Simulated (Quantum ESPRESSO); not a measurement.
# Carriers in Ba2SeO (invented, CuAu-ordered zincblende type)

How do electrons and holes move in Ba2SeO (invented, CuAu-ordered zincblende type)? Find the band edges, their curvature and the transport coefficients against doping.

Method: DFT PBE, scalar-relativistic, plane waves, GBRV ultrasoft pseudopotentials, in Quantum ESPRESSO 7.5.

## (1) The structure

It takes space group P-4m2 (No. 115, tetragonal). The conventional cell has a = 4.948 Å, b = 4.948 Å, c = 6.997 Å, α = 90.00°, β = 90.00°, γ = 90.00°. Nearest to O lie 4 Ba at 3.03 Å. Nearest to Se lie 4 Ba at 3.03 Å. Ba has 2 O at 3.03 Å and 2 Se at 3.03 Å nearest. Farther neighbours and most contacts between anions are not listed.

Coordinates:

```cif
data_structure
_symmetry_space_group_name_H-M 'P 1'
_symmetry_Int_Tables_number 1
_cell_length_a 4.9480
_cell_length_b 4.9480
_cell_length_c 6.9975
_cell_angle_alpha 90.000
_cell_angle_beta 90.000
_cell_angle_gamma 90.000
_cell_volume 171.32
loop_
_atom_site_label
_atom_site_type_symbol
_atom_site_fract_x
_atom_site_fract_y
_atom_site_fract_z
_atom_site_occupancy
O1 O 0.00000 0.00000 0.00000 1
Se2 Se 0.50000 0.50000 0.50000 1
Ba3 Ba 0.00000 0.50000 0.25000 1
Ba4 Ba 0.50000 0.00000 0.75000 1
```

## (2) A first look on a coarse mesh

A cheap first run: it tells metal from semiconductor and sets the mesh and the occupations of what follows.

probe.in reads:

```
&CONTROL
  calculation = 'scf'
  prefix      = 'x'
  outdir      = './tmp'
  pseudo_dir  = './pseudo'
  tprnfor     = .true.
  tstress     = .true.
  verbosity   = 'high'
/
&SYSTEM
  ibrav       = 0
  nat         = 4
  ntyp        = 3
  ecutwfc     = 45.0
  ecutrho     = 270.0
  occupations = 'smearing'
  smearing    = 'gaussian'
  degauss     = 0.01
/
&ELECTRONS
  conv_thr         = 1.0d-07
  mixing_beta      = 0.7
  electron_maxstep = 100
/
ATOMIC_SPECIES
 O      15.9990  O.upf
 Se     78.9710  Se.upf
 Ba    137.3270  Ba.upf
CELL_PARAMETERS angstrom
     4.947970000    0.000000000    0.000000000
     0.000000000    4.947970000    0.000000000
     0.000000000    0.000000000    6.997490000
ATOMIC_POSITIONS crystal
 O      0.000000000   0.000000000   0.000000000
 Se     0.500000000   0.500000000   0.500000000
 Ba     0.000000000   0.500000000   0.250000000
 Ba     0.500000000   0.000000000   0.750000000
K_POINTS automatic
 4 4 4 0 0 0
```

Command:

```console
OMP_NUM_THREADS=1 mpirun -n 4 pw.x -nk 4 -in probe.in > probe.out
```

Output:

```text
Program PWSCF v.7.5

     This program is part of the open-source Quantum ESPRESSO suite
     for quantum simulation of materials; please cite
         "P. Giannozzi et al., J. Phys.:Condens. Matter 21 395502 (2009);
         "P. Giannozzi et al., J. Phys.:Condens. Matter 29 465901 (2017);
         "P. Giannozzi et al., J. Chem. Phys. 152 154105 (2020);
     in publications or presentations arising from this work. More details at

     Message from routine setup:
     using ibrav=0 with symmetry is DISCOURAGED, use correct ibrav instead

     G-vector sticks info
     --------------------
     sticks:   dense  smooth     PW     G-vecs:    dense   smooth      PW
     Sum        1885    1245    365                86721    47117    7411

     Using Slab Decomposition

     bravais-lattice index     =            0
     lattice parameter (alat)  =       9.3503  a.u.
     unit-cell volume          =    1156.0936 (a.u.)^3
     number of atoms/cell      =            4
     number of atomic types    =            3
     number of electrons       =        32.00
     number of Kohn-Sham states=           20
     kinetic-energy cutoff     =      45.0000  Ry
     charge density cutoff     =     270.0000  Ry
     scf convergence threshold =      1.0E-07
     mixing beta               =       0.7000
     number of iterations used =            8  plain     mixing
     Exchange-correlation= SLA  PW   PBE  PBE
                           (   1   4   3   4   0   0   0)

     celldm(1)=   9.350308  celldm(2)=   0.000000  celldm(3)=   0.000000
     celldm(4)=   0.000000  celldm(5)=   0.000000  celldm(6)=   0.000000

     crystal axes: (cart. coord. in units of alat)
               a(1) = (   1.000000   0.000000   0.000000 )
               a(2) = (   0.000000   1.000000   0.000000 )
               a(3) = (   0.000000   0.000000   1.414214 )

     reciprocal axes: (cart. coord. in units 2 pi/alat)
               b(1) = (  1.000000  0.000000  0.000000 )
               b(2) = (  0.000000  1.000000  0.000000 )
               b(3) = (  0.000000  0.000000  0.707106 )

     PseudoPot. # 1 for O  read from file:
     ./pseudo/O.upf
     Pseudo is Ultrasoft + core correction, Zval =  6.0
     Using radial grid of  737 points,  5 beta functions with:
                l(1) =   0
                l(2) =   0
                l(3) =   1
                l(4) =   1
                l(5) =   2
     Q(r) pseudized with  8 coefficients,  rinner =    0.900   0.900   0.900
                                                       0.900   0.900

     PseudoPot. # 2 for Se read from file:
     ./pseudo/Se.upf
     Pseudo is Ultrasoft + core correction, Zval =  6.0
     Using radial grid of  877 points,  6 beta functions with:
                l(1) =   0
                l(2) =   0
                l(3) =   1
                l(4) =   1
                l(5) =   2
                l(6) =   2
     Q(r) pseudized with  8 coefficients,  rinner =    1.300   1.300   1.300
                                                       1.300   1.300

     PseudoPot. # 3 for Ba read from file:
     ./pseudo/Ba.upf
     Pseudo is Ultrasoft + core correction, Zval = 10.0
     Using radial grid of  907 points,  7 beta functions with:
                l(1) =   0
                l(2) =   0
                l(3) =   1
                l(4) =   1
                l(5) =   2
                l(6) =   2
                l(7) =   3
     Q(r) pseudized with  6 coefficients,  rinner =    1.700   1.700   1.700
                                                       1.700   1.700   1.700
                                                       1.700

     atomic species   valence    mass     pseudopotential
     O                 6.00    15.99900     O ( 1.00)
     Se                6.00    78.97100     Se( 1.00)
     Ba               10.00   137.32700     Ba( 1.00)

      8 Sym. Ops. (no inversion) found

                                    s                        frac. trans.

      isym =  1     identity

 cryst.   s( 1) = (     1          0          0      )
                  (     0          1          0      )
                  (     0          0          1      )

 cart.    s( 1) = (  1.0000000  0.0000000  0.0000000 )
                  (  0.0000000  1.0000000  0.0000000 )
                  (  0.0000000  0.0000000  1.0000000 )

      isym =  2     180 deg rotation - cart. axis [0,0,1]

 cryst.   s( 2) = (    -1          0          0      )
                  (     0         -1          0      )
                  (     0          0          1      )

 cart.    s( 2) = ( -1.0000000  0.0000000  0.0000000 )
                  (  0.0000000 -1.0000000  0.0000000 )
                  (  0.0000000  0.0000000  1.0000000 )

      isym =  3     180 deg rotation - cart. axis [1,1,0]

 cryst.   s( 3) = (     0          1          0      )
                  (     1          0          0      )
                  (     0          0         -1      )

 cart.    s( 3) = (  0.0000000  1.0000000  0.0000000 )
                  (  1.0000000  0.0000000  0.0000000 )
                  (  0.0000000  0.0000000 -1.0000000 )

      isym =  4     180 deg rotation - cart. axis [1,-1,0]

 cryst.   s( 4) = (     0         -1          0      )
                  (    -1          0          0      )
                  (     0          0         -1      )

 cart.    s( 4) = (  0.0000000 -1.0000000  0.0000000 )
                  ( -1.0000000  0.0000000  0.0000000 )
                  (  0.0000000  0.0000000 -1.0000000 )

      isym =  5     inv. 180 deg rotation - cart. axis [0,1,0]

 cryst.   s( 5) = (     1          0          0      )
[...]
cart.    s( 5) = (  1.0000000  0.0000000  0.0000000 )
[...]
isym =  6     inv. 180 deg rotation - cart. axis [1,0,0]

 cryst.   s( 6) = (    -1          0          0      )
[...]
cart.    s( 6) = ( -1.0000000  0.0000000  0.0000000 )
[...]
isym =  7     inv.  90 deg rotation - cart. axis [0,0,-1]

 cryst.   s( 7) = (     0          1          0      )
                  (    -1          0          0      )
                  (     0          0         -1      )

 cart.    s( 7) = (  0.0000000 -1.0000000  0.0000000 )
                  (  1.0000000  0.0000000  0.0000000 )
                  (  0.0000000  0.0000000 -1.0000000 )

      isym =  8     inv.  90 deg rotation - cart. axis [0,0,1]

 cryst.   s( 8) = (     0         -1          0      )
                  (     1          0          0      )
                  (     0          0         -1      )

[...]
k = 0.0000-0.5000 0.1768 (  5908 PWs)   bands (ev):

[...]
6.7888   6.8854   7.5386   7.7701

     occupation numbers
[...]
0.0000   0.0000   0.0000   0.0000

          k = 0.0000-0.5000-0.3536 (  5876 PWs)   bands (ev):

[...]
occupation numbers
[...]
k = 0.2500 0.2500 0.0000 (  5902 PWs)   bands (ev):

[...]
occupation numbers
[...]
k = 0.2500 0.2500 0.1768 (  5913 PWs)   bands (ev):

[...]
occupation numbers
[...]
k = 0.2500 0.2500-0.3536 (  5904 PWs)   bands (ev):

[...]
occupation numbers
[...]
k = 0.2500-0.5000 0.0000 (  5878 PWs)   bands (ev):

[...]
occupation numbers
[...]
k = 0.2500-0.5000 0.1768 (  5904 PWs)   bands (ev):

[...]
occupation numbers
[...]
k = 0.2500-0.5000-0.3536 (  5904 PWs)   bands (ev):

[...]
6.4851   6.6633   7.2902   7.6304

     occupation numbers
[...]
0.0000   0.0000   0.0000   0.0000

          k =-0.5000-0.5000 0.0000 (  5908 PWs)   bands (ev):

[...]
6.0995   6.5136   7.2535   7.2535

     occupation numbers
[...]
0.0000   0.0000   0.0000   0.0000

          k =-0.5000-0.5000 0.1768 (  5904 PWs)   bands (ev):

   -23.3194 -23.3194 -10.7090  -9.5981  -8.7294  -8.5770  -8.5770  -8.4737
    -8.2365  -6.6209   1.9226   1.9226   2.7040   3.4926   3.4926   3.7162
     6.1157   6.4974   7.1798   7.1798

     occupation numbers
     1.0000   1.0000   1.0000   1.0000   1.0000   1.0000   1.0000   1.0000
     1.0000   1.0000   1.0000   1.0000   1.0000   1.0000   1.0000   1.0000
     0.0000   0.0000   0.0000   0.0000

          k =-0.5000-0.5000-0.3536 (  5992 PWs)   bands (ev):

   -23.3194 -23.3194 -10.7076  -9.5862  -8.7507  -8.5780  -8.5780  -8.4980
    -8.2133  -6.6096   2.0011   2.0011   2.7094   3.4134   3.4134   3.7178
     6.1325   6.4814   7.1036   7.1036

     occupation numbers
     1.0000   1.0000   1.0000   1.0000   1.0000   1.0000   1.0000   1.0000
     1.0000   1.0000   1.0000   1.0000   1.0000   1.0000   1.0000   1.0000
     0.0000   0.0000   0.0000   0.0000

     the Fermi energy is     4.5959 ev

!    total energy              =    -216.83495530 Ry
     estimated scf accuracy    <       0.00000002 Ry
     smearing contrib. (-TS)   =      -0.00000000 Ry
     internal energy E=F+TS    =    -216.83495530 Ry

     The total energy is F=E-TS. E is the sum of the following terms:
     one-electron contribution =     -53.21315876 Ry
     hartree contribution      =      37.65653729 Ry
     xc contribution           =     -92.41418422 Ry
     ewald contribution        =    -108.86414962 Ry

     convergence has been achieved in  12 iterations

     negative rho (up, down):  1.734E-01 0.000E+00

     Forces acting on atoms (cartesian axes, Ry/au):

     atom    1 type  1   force =     0.00000000    0.00000000    0.00000000
     atom    2 type  2   force =     0.00000000    0.00000000    0.00000000
     atom    3 type  3   force =     0.00000000    0.00000000   -0.08051109
     atom    4 type  3   force =     0.00000000    0.00000000    0.08051109
     The non-local contrib.  to forces
     atom    1 type  1   force =     0.00000000    0.00000000    0.00000000
     atom    2 type  2   force =     0.00000000    0.00000000    0.00000000
     atom    3 type  3   force =     0.00000000    0.00000000   -0.02045718
     atom    4 type  3   force =     0.00000000    0.00000000    0.02045718
     The ionic contribution  to forces
     atom    1 type  1   force =    -0.00000000   -0.00000000   -0.00000000
     atom    2 type  2   force =    -0.00000000   -0.00000000    0.00000000
     atom    3 type  3   force =    -0.00000000   -0.00000000    0.00000000
     atom    4 type  3   force =    -0.00000000   -0.00000000    0.00000000
     The local contribution  to forces
     atom    1 type  1   force =     0.00000000   -0.00000000    0.00000000
     atom    2 type  2   force =     0.00000000    0.00000000    0.00000000
     atom    3 type  3   force =     0.00000000    0.00000000   -0.06272193
     atom    4 type  3   force =     0.00000000    0.00000000    0.06272193
     The core correction contribution to forces
[...]
The Hubbard contrib.    to forces
     atom    1 type  1   force =     0.00000000    0.00000000    0.00000000
     atom    2 type  2   force =     0.00000000    0.00000000    0.00000000
     atom    3 type  3   force =     0.00000000    0.00000000    0.00000000
     atom    4 type  3   force =     0.00000000    0.00000000    0.00000000
     The SCF correction term to forces
     atom    1 type  1   force =    -0.00000000    0.00000000    0.00000000
     atom    2 type  2   force =    -0.00000000    0.00000000    0.00000000
     atom    3 type  3   force =    -0.00000000    0.00000000   -0.00010144
     atom    4 type  3   force =     0.00000000    0.00000000    0.00010144

     Total force =     0.113860     Total SCF correction =     0.000143

     Computing stress (Cartesian axis) and pressure

     negative rho (up, down):  1.734E-01 0.000E+00
          total   stress  (Ry/bohr**3)                   (kbar)     P=      -20.32
  -0.00013831   0.00000000   0.00000000          -20.35        0.00        0.00
   0.00000000  -0.00013831   0.00000000            0.00      -20.35        0.00
   0.00000000   0.00000000  -0.00013777            0.00        0.00      -20.27

     kinetic stress (kbar)   4057.06      0.00      0.00
                                0.00   4057.06      0.00
                                0.00      0.00   4056.92

     local   stress (kbar)   -546.60     -0.00      0.00
                               -0.00   -546.60     -0.00
                                0.00     -0.00   -545.63

     nonloc. stress (kbar)   1094.89      0.00      0.00
                                0.00   1094.89      0.00
                                0.00      0.00   1095.01

     hartree stress (kbar)   1597.45      0.00     -0.00
                                0.00   1597.45     -0.00
                               -0.00     -0.00   1596.63

     exc-cor stress (kbar)   6946.61      0.00      0.00
                                0.00   6946.61      0.00
                                0.00      0.00   6946.57

     corecor stress (kbar)  -8552.36      0.00     -0.00
                                0.00  -8552.36     -0.00
                               -0.00     -0.00  -8552.35

     ewald   stress (kbar)  -4617.41     -0.00      0.00
                               -0.00  -4617.41      0.00
                                0.00      0.00  -4617.41

     hubbard stress (kbar)      0.00      0.00      0.00
                                0.00      0.00      0.00
[...]
DFT-D   stress (kbar)      0.00      0.00      0.00
[...]
XDM     stress (kbar)      0.00      0.00      0.00
[...]
dft-nl  stress (kbar)      0.00      0.00      0.00
                                0.00      0.00      0.00
                                0.00      0.00      0.00

     TS-vdW  stress (kbar)      0.00      0.00      0.00
                                0.00      0.00      0.00
                                0.00      0.00      0.00

     MDB     stress (kbar)      0.00      0.00      0.00
                                0.00      0.00      0.00
                                0.00      0.00      0.00

     3D-RISM stress (kbar)      0.00      0.00      0.00
                                0.00      0.00      0.00
                                0.00      0.00      0.00

     Writing all to output data dir ./tmp/x.save/ :
     XML data file, charge density, pseudopotentials, collected wavefunctions

   JOB DONE.
```

Run time: 22 s. Hardware: 4 MPI ranks of Arm Neoverse V1, shared host; peak memory 0.25 GiB; 88 s of CPU time.

A gap read on the k-mesh alone can miss the band edges.

This step gave:

```yaml
free_energy: -2950.1899 eV
energy_per_atom: -737.5475 eV
volume_per_atom: 42.83 Å³
pressure: -2.032 GPa
gap_on_the_ground_state_mesh: 1.452 eV
```

Force by atom:

| atom | x (eV/Å) | y (eV/Å) | z (eV/Å) | size |
| --- | --- | --- | --- | --- |
| O1 | 0.00 | 0.00 | 0.00 | 0.00 |
| Se2 | 0.00 | 0.00 | 0.00 | 0.00 |
| Ba3 | 0.00 | 0.00 | -2.07 | 2.07 |
| Ba4 | 0.00 | 0.00 | 2.07 | 2.07 |

The cell starts stretched (-2.0 GPa), and the mesh shows a gap of 1.45 eV.

[end of part 1 of 8]

[Launcher and loader lines and one remark on files are left out of these logs.]

[Logs are printed without paths, hosts, clocks, repeated set-up lines and the standing remarks that a program may print on its own settings, such as how far it seeks lower states.]

[Hosts, paths, dates, database ids (printed as entryN), source tags and the programs' standing remarks are cut or masked in the printed files.]
